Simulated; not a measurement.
# Simulated STM of Ta(110)-(2x2)-Te, hollow site, part 2 of 2

What would an STM show on Ta(110)-(2x2)-Te, hollow site at several biases?

Plane-wave DFT, LDA, built-in PAW (the session's first sound run).

So far, work function, upper face (eV): step 2 (relaxing the slab, LDA) 4.88; step 3 (band densities for the images, LDA) 4.90; step 4 (another functional: hamiltonian.xc = "r2scan") 4.76.

### Step 5. Another functional: hamiltonian.xc = "rpbe"

This step: plane-wave DFT, RPBE, built-in PAW; Tersoff-Hamann images, but for the change named below.

The geometry is kept and the functional is RPBE; other changes against the main runs: but for the change named below files.

input.yaml

```yaml
crystal:
  lattice:
    - [5.7330881731, 0.0, 0.0]
    - [1.911029391, 5.4052073657, 0.0]
    - [0.0, 0.0, 26.7294857125]
  atoms:
    - { symbol: Ta, position: [0.0, 0.0, 0.3180008808] }
    - { symbol: Ta, position: [0.0, 0.5, 0.3180008808] }
    - { symbol: Ta, position: [0.5, 0.0, 0.3180008808] }
    - { symbol: Ta, position: [0.5, 0.5, 0.3180008808] }
    - { symbol: Ta, position: [0.25, 0.25, 0.4055642358] }
    - { symbol: Ta, position: [0.25, 0.75, 0.4055642358] }
    - { symbol: Ta, position: [0.75, 0.25, 0.4055642358] }
    - { symbol: Ta, position: [0.75, 0.75, 0.4055642358] }
    - { symbol: Ta, position: [-0.0001461006, -0.0001461006, 0.4877307019] }
    - { symbol: Ta, position: [-0.0001929711, 0.4998651212, 0.4902642003] }
    - { symbol: Ta, position: [0.4998651212, -0.0001929711, 0.4902642003] }
    - { symbol: Ta, position: [0.4998323801, 0.4998323801, 0.4910266476] }
    - { symbol: Ta, position: [0.2538583851, 0.2538583851, 0.5717003553] }
    - { symbol: Ta, position: [0.227087048, 0.7724297746, 0.571721991] }
    - { symbol: Ta, position: [0.7724297746, 0.227087048, 0.571721991] }
    - { symbol: Ta, position: [0.7453984119, 0.7453984119, 0.5716985152] }
    - { symbol: Te, position: [0.4992626057, 0.4992626057, 0.6487017534] }
kpoints:
  mp_grid: { grid: [12, 12, 1] }
hamiltonian:
  xc: rpbe
scf:
  occupations: { method: fermi_dirac, width: 0.05 }
  convergence: { dr2_threshold: 1.0e-09 }
  n_extra_bands: 33
efield:
  axis: 3
  dipole_correction: true
  ramp_position: 0.97
  ramp_width: 0.06
output:
  band_densities: [{ e_range: [-0.4, 0] }, { e_range: [0, 0.4] }]
  write_potential: true
  write_density: true
  volumetric_format: npy
```

On the command line:

```console
$ dft run input.yaml --threads 4 --pin off --max-ram 12288MiB --backend cpu --events-out ev --progress --plain --runs-dir out
```

It took 4.5 min on 4 threads of Arm Neoverse V1, shared host; peak memory 6.3 GiB.

Numbers from this step:

```
energy at zero smearing        : -166099.3484 eV
work function, upper face      : 4.559 eV
work function, lower face      : 4.750 eV
dipole along the normal        : 0.03279 e·Å
decay constant at -0.4 V       : 1.235 Å⁻¹
decay constant at +0.4 V       : 1.218 Å⁻¹
step between the vacuum levels : -0.1914 eV
```

Tip height over the top atom over a1 and a2. Constant current at the density 5.238e-05 e/Å^3, sample bias -0.4 V.

Ten even steps from '0' (1.74 Å) to '9' (3.12 Å):
```
00000000000000000000
00001112211000000000
00012233433210000000
00123455555432100000
00124566776654210000
00235677888765421000
00245678898877542000
00245788999987653100
00245789999998764200
00135688999998865310
00124678999999875310
00013568899998875420
00002457888988765320
00001245678887765310
00000124566776654210
00000012345555543210
00000000123444322100
00000000011222211000
00000000000000000000
00000000000000000000
```
Columns: a1 from 0 to 0.95; rows upwards: a2 from 0 to 0.95.

Tip height over the top atom over a1 and a2. Constant current at the density 3.189e-05 e/Å^3, sample bias +0.4 V.

Ten even steps from '0' (1.93 Å) to '9' (3.03 Å):
```
11112221100000001111
11222333221000000011
11233444433210000001
12234556554421100001
12345667776543210000
12345678887765321000
01346788898876531000
01246789999987642100
00235789999998754200
00135678999998764310
00024578999999875320
00013467899998875421
00001356788998876431
10001235677888765432
10000123456777665432
11000011345566554322
11100000123344443321
11110000001223332221
11111000000011222111
11111110000000111111
```
Columns: a1 from 0 to 0.95; rows upwards: a2 from 0 to 0.95.

The work function comes to 4.56 eV, -0.34 eV from the first level.

### Step 6. A changed input

This step: plane-wave DFT, LDA, built-in PAW; Tersoff-Hamann images.

A run with a changed input: it repeats the earlier run that gave the images with kpoints.mp_grid.grid from [12, 12, 1] to [3, 3, 1]; its output block differs too.

input.yaml: that of step 5 with these lines changed.

```diff
@@ -24,5 +24,5 @@
 kpoints:
-  mp_grid: { grid: [12, 12, 1] }
+  mp_grid: { grid: [3, 3, 1] }
 hamiltonian:
-  xc: rpbe
+  xc: lda
 scf:
```

Wall time 27 s (4 threads); peak memory 2.2 GiB; 93 s of CPU time.

```csv
quantity,this run,earlier run,difference
"work function, upper face (eV)",4.914,4.897,0.017
"work function, lower face (eV)",5.065,5.082,-0.017
dipole along the normal (e·Å),0.02583,0.03163,-0.0058
decay constant at -0.4 V (Å⁻¹),1.292,1.288,0.0037
"corrugation at -0.4 V, setpoint from 2.5 Å (Å)",1.312,1.290,0.021
decay constant at +0.4 V (Å⁻¹),1.246,1.261,-0.015
"corrugation at +0.4 V, setpoint from 2.5 Å (Å)",1.311,1.018,0.29
```

What moves beyond 0.01 in its unit (for the dipole 0.5 % and 5e-5 e·Å, for corrugations under 0.1 Å a tenth of their size): dipole along the normal (-0.00581 e·Å), corrugation at +0.4 V, setpoint from 2.5 Å (+0.293 Å), corrugation at -0.4 V, setpoint from 2.5 Å (+0.0212 Å), work function, lower face (-0.0172 eV) and work function, upper face (+0.0167 eV), among others.

The change shows in the results, which are not taken further.

### Step 7. Varying the input

An input spoilt on purpose, to show how the run answers: it repeats the earlier run that gave the images with basis.ecutwfc to 30, and scf.max_iter set to 100; its output block differs too.

input.yaml: that of step 6 with these lines changed.

```diff
@@ -24,3 +24,3 @@
 kpoints:
-  mp_grid: { grid: [3, 3, 1] }
+  mp_grid: { grid: [12, 12, 1] }
 hamiltonian:
@@ -31,2 +31,3 @@
   n_extra_bands: 33
+  max_iter: 100
 efield:
@@ -41 +42,3 @@
   volumetric_format: npy
+basis:
+  ecutwfc: 30
```

Run time: 33 s. Hardware: 4 threads; peak memory 0.57 GiB; 2.1 min of CPU time.

```csv
quantity,this run,earlier run,difference
"work function, upper face (eV)",43.60,4.897,39
"work function, lower face (eV)",37.67,5.082,33
dipole along the normal (e·Å),-1.130,0.03163,-1.2
decay constant at -0.4 V (Å⁻¹),0.7779,1.288,-0.51
decay constant at +0.4 V (Å⁻¹),0.8457,1.261,-0.42
```

What moves beyond 0.01 in its unit (for the dipole 0.5 % and 5e-5 e·Å): dipole along the normal (-1.16 e·Å), work function, upper face (+38.7 eV), work function, lower face (+32.6 eV), decay constant at -0.4 V (-0.51 Å⁻¹) and decay constant at +0.4 V (-0.416 Å⁻¹).

With this change the program also warns of density in the ramp of the sawtooth; these numbers are not the system's.

### Step 8. Summary of results

```yaml
work_function: 4.90 eV
filled_states_sample_bias_minus_0p05_v_setpoint_the_mean_density_at_2p5_a: corrugation 1.1 Å, highest over Te
filled_states_sample_bias_minus_0p05_v_setpoint_the_mean_density_at_4_a: corrugation 0.89 Å, highest over Te
filled_states_sample_bias_minus_0p4_v_setpoint_the_mean_density_at_2p5_a: corrugation 1.3 Å, highest over Te
filled_states_sample_bias_minus_0p4_v_setpoint_the_mean_density_at_4_a: corrugation 1.0 Å, highest over Te
filled_states_sample_bias_minus_1p2_v_setpoint_the_mean_density_at_2p5_a: corrugation 1.4 Å, highest over Te
filled_states_sample_bias_minus_1p2_v_setpoint_the_mean_density_at_4_a: corrugation 1.0 Å, highest over Te
empty_states_sample_bias_plus_0p05_v_setpoint_the_mean_density_at_2p5_a: corrugation 0.91 Å, highest over Te
empty_states_sample_bias_plus_0p05_v_setpoint_the_mean_density_at_4_a: corrugation 0.64 Å, highest over Te
empty_states_sample_bias_plus_0p4_v_setpoint_the_mean_density_at_2p5_a: corrugation 1.0 Å, highest over Te
empty_states_sample_bias_plus_0p4_v_setpoint_the_mean_density_at_4_a: corrugation 0.69 Å, highest over Te
empty_states_sample_bias_plus_1p2_v_setpoint_the_mean_density_at_2p5_a: corrugation 0.99 Å, highest over Te
empty_states_sample_bias_plus_1p2_v_setpoint_the_mean_density_at_4_a: corrugation 0.74 Å, highest over Te
```

The bright spots lie over Te in the filled states and over Te in the empty states, with corrugations from 0.64 to 1.4 Å. Between 3 and 5 Å the density falls as exp(−2κz) with κ from 1.22 to 1.31 Å⁻¹, so the current drops by a factor of 11 to 14 per ångström. Windows of 0.1 eV or less hold few states of the mesh, so their images are sensitive to sampling. The Tersoff-Hamann model takes an s-wave tip and leaves out forces between tip and sample. Images nearer than 3 Å are at the edge of what it can describe. The in-plane cell was held at the value typed in, not relaxed. Spin-orbit coupling is left out, which matters for the bands of elements this heavy.

[Logs are printed without paths, hosts, clocks, repeated set-up lines and the standing remarks that a program may print on its own settings, such as how far it seeks lower states.]

[Hosts, paths, dates, database ids (printed as entryN), source tags and the programs' standing remarks are cut or masked in the printed files.]
